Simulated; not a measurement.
**What other settings do to the phonons of (ZnO)2(SiC)2 [0001] superlattice, started as wurtzite**

Aim: a phonon run on (ZnO)2(SiC)2 [0001] superlattice, started as wurtzite at the usual settings, then tests of other inputs against it.

Main program and level: unnamed code; DFT PBEsol, scalar-relativistic, plane waves, PAW.

Most raw output is cut from this account.

The structure was built from a prototype and need not be the compound's stable phase.

## Step 1: The starting structure

Symmetry: P3m1, No. 156, trigonal system. Conventional cell: a = 3.183 Å, b = 3.183 Å, c = 10.519 Å, α = 90.00°, β = 90.00°, γ = 120.00°. C has 4 Si at 1.83 to 1.96 Å nearest. Nearest to C lie 1 Si at 1.83 Å and 3 Zn at 1.96 Å. Nearest to O lie 4 Zn at 1.89 to 2.14 Å. O has 3 Si at 1.92 Å and 1 Zn at 2.31 Å nearest. Nearest to Si lie 1 C at 1.83 Å and 3 O at 1.92 Å. Si has 4 C at 1.83 to 1.96 Å nearest. Farther neighbours and most contacts between anions are not listed.

Structure file:

```cif
data_structure
_symmetry_space_group_name_H-M 'P 1'
_symmetry_Int_Tables_number 1
_cell_length_a 3.1835
_cell_length_b 3.1835
_cell_length_c 10.5193
_cell_angle_alpha 90.000
_cell_angle_beta 90.000
_cell_angle_gamma 120.000
_cell_volume 92.33
loop_
_atom_site_label
_atom_site_type_symbol
_atom_site_fract_x
_atom_site_fract_y
_atom_site_fract_z
_atom_site_occupancy
C1 C 0.33333 0.66667 0.68473 1
C2 C 0.66667 0.33333 0.92444 1
O3 O 0.33333 0.66667 0.19412 1
O4 O 0.66667 0.33333 0.45757 1
Si5 Si 0.33333 0.66667 0.51073 1
Si6 Si 0.66667 0.33333 0.75059 1
Zn7 Zn 0.33333 0.66667 0.99028 1
Zn8 Zn 0.66667 0.33333 0.23753 1
```

## Step 2: Linear response at the zone centre

The cell comes from relaxations at this level that are not shown. The zone centre is the only wavevector solved here; it holds the modes that light can see, as far as symmetry allows. No field response is asked, since the mesh shows no gap.

input.yaml reads:

```yaml
crystal:
  lattice:
    - [3.1834761031, 0.0, 0.0]
    - [-1.5917380516, 2.7569711776, 0.0]
    - [0.0, 0.0, 10.5192966978]
  atoms:
    - { symbol: C, position: [0.3333333333, 0.6666666667, 0.6847313817] }
    - { symbol: C, position: [0.6666666667, 0.3333333333, 0.924444723] }
    - { symbol: O, position: [0.3333333333, 0.6666666667, 0.1941217203] }
    - { symbol: O, position: [0.6666666667, 0.3333333333, 0.4575745324] }
    - { symbol: Si, position: [0.3333333333, 0.6666666667, 0.5107254654] }
    - { symbol: Si, position: [0.6666666667, 0.3333333333, 0.7505912883] }
    - { symbol: Zn, position: [0.3333333333, 0.6666666667, -0.0097151279] }
    - { symbol: Zn, position: [0.6666666667, 0.3333333333, 0.2375260168] }
kpoints:
  mp_grid: { grid: [12, 12, 4] }
hamiltonian:
  xc: pbesol
scf:
  occupations: { method: methfessel_paxton, width: 0.2 }
output:
  eigenvalues: true
phonons:
  method: dfpt
```

On the command line:

```sh
$ dft run input.yaml --threads 8 --pin off --max-ram 14336MiB --backend cpu --events-out ev --progress --plain --runs-dir out
```

Run time: 3.8 min. Hardware: 8 threads of Arm Neoverse N1, shared host; peak memory 2.1 GiB; 27 min of CPU time.

Numbers from this step:

* volume per atom: 11.54 Å³
* gap on the k-mesh: 0 eV
* sum-rule residual before enforcement: 5.73e-5 eV/Å²
* point group: 3m
* highest optical mode at the zone centre (no LO-TO term): 825.5 cm⁻¹
* lowest optical zone-centre mode: 62.88 cm⁻¹

Patterns of degenerate modes are one choice out of their space. The modes at Γ (shares of kinetic energy by element, %):

```
mode  frequency (cm⁻¹)  symmetry  C %  O %  Si %  Zn %
   1               0.0  acoustic   10   13    23    54
   2               0.0  acoustic   10   13    23    54
   3               0.0  acoustic   10   13    23    54
   4              62.9         E    4   16    28    52
   5              62.9         E    4   16    28    52
   6             101.5         E    8    7    28    57
   7             101.5         E    8    7    28    57
   8             119.8        A1    9    6    22    63
   9             190.0         E   17    0    77     6
  10             190.0         E   17    0    77     6
  11             198.1        A1    2   12     9    77
  12             210.7         E    1   82    16     0
  13             210.7         E    1   82    16     0
  14             298.6        A1    2   89     8     1
  15             363.8        A1    9   56    31     4
  16             501.3        A1   15   22    62     0
  17             515.3         E    2   80     0    18
  18             515.3         E    2   80     0    18
  19             548.1         E   86    2     0    12
  20             548.1         E   86    2     0    12
  21             615.5         E   72    0    28     0
  22             615.5         E   72    0    28     0
  23             812.7        A1   76    0    24     0
  24             825.5        A1   79    0    21     0
```

Displacements in mode 5 (62.9 cm⁻¹), the largest set to 1:
```
C1  -0.65  0.03  0.00
C2  -0.25  0.01  0.00
O3   0.95 -0.04  0.00
O4  -0.63  0.03  0.00
Si5 -0.95  0.04  0.00
Si6 -0.62  0.03  0.00
Zn7 -0.24  0.01  0.00
Zn8  1.00 -0.04  0.00
```

Displacements in mode 21 (615.5 cm⁻¹), the largest set to 1:
```
C1   0.61  1.00  0.00
C2   0.06  0.11  0.00
O3  -0.01 -0.01  0.00
O4  -0.01 -0.02  0.00
Si5 -0.02 -0.02  0.00
Si6 -0.25 -0.41  0.00
Zn7 -0.01 -0.01  0.00
Zn8  0.00  0.00  0.00
```

Before it was imposed, the acoustic sum rule was missed by 5.7e-5 eV/Å². Small misses are needed for a sound result but don't prove that mesh and cutoff are converged. The lowest optical mode is real, 62.9 cm⁻¹.

## Step 3: Test: another q mesh

The change under test: another q mesh. The response couples k to k + q. Against the base run the input also has a cap on SCF iterations.

input.yaml, as its differences from that of step 2:

```diff
@@ -20,2 +20,3 @@
   occupations: { method: methfessel_paxton, width: 0.2 }
+  max_iter: 70
 output:
@@ -24 +25,9 @@
   method: dfpt
+  qmesh: [5, 5, 3]
+  temperatures: { t_max: 1000, t_step: 50 }
+  qpath:
+    path:
+      - [[0.0, 0.0, 0.0], [0.5, 0.0, 0.0], [0.33333333, 0.33333333, 0.0], [0.0, 0.0, 0.0], [0.0, 0.0, 0.5], [0.5, 0.0, 0.5], [0.33333333, 0.33333333, 0.5], [0.0, 0.0, 0.5]]
+      - [[0.5, 0.0, 0.5], [0.5, 0.0, 0.0]]
+      - [[0.33333333, 0.33333333, 0.5], [0.33333333, 0.33333333, 0.0]]
+    npoints: 10
```

The job ended after 29 s (8 threads; peak memory 1.4 GiB).

The run ended with an error after its SCF cycle had converged; no result of it is taken.

The fault put into the input: a q mesh that the k mesh doesn't hold.

## Step 4: Test: Gaussian smearing 0.3 eV

The change under test: Gaussian smearing 0.3 eV. Smearing changes how the states near the Fermi level or the gap screen a displacement. Against the base run the input also has a 2×2×1 q mesh.

input.yaml, as its differences from that of step 3:

```diff
@@ -19,4 +19,3 @@
 scf:
-  occupations: { method: methfessel_paxton, width: 0.2 }
-  max_iter: 70
+  occupations: { method: gaussian, width: 0.3 }
 output:
@@ -25,3 +24,3 @@
   method: dfpt
-  qmesh: [5, 5, 3]
+  qmesh: [2, 2, 1]
   temperatures: { t_max: 1000, t_step: 50 }
```

Run time: 4.3 min. Hardware: 8 threads; peak memory 1.7 GiB.

The run was cut off at the time limit after its SCF cycle had converged; no result of it is taken.

The program's message: “Warning: RAYON_”

## Step 5: Outcome

```yaml
highest_optical_mode_at_the_zone_centre_no_lo_to_term_base: 825 cm⁻¹
lowest_optical_zone_centre_mode_base: 62.9 cm⁻¹
```

What this shows: With another q mesh the run ended with an error: a q mesh that the k mesh doesn't hold. With Gaussian smearing 0.3 eV the run was stopped at its time limit after 255 s, which says nothing on the setting. With no gap, or one that is small against the smearing, the frequencies hang on the k mesh and the smearing, most of all near Kohn anomalies. The starting cell was built on a prototype and not taken from a measurement, so the phase need not exist. These are harmonic frequencies at zero temperature: anharmonic shifts, linewidths and thermal expansion are left out.

[Logs are printed without paths, hosts, clocks, repeated set-up lines and the standing remarks that a program may print on its own settings, such as how far it seeks lower states.]

[Hosts, paths, dates, database ids (printed as entryN), source tags and the programs' standing remarks are cut or masked in the printed files.]
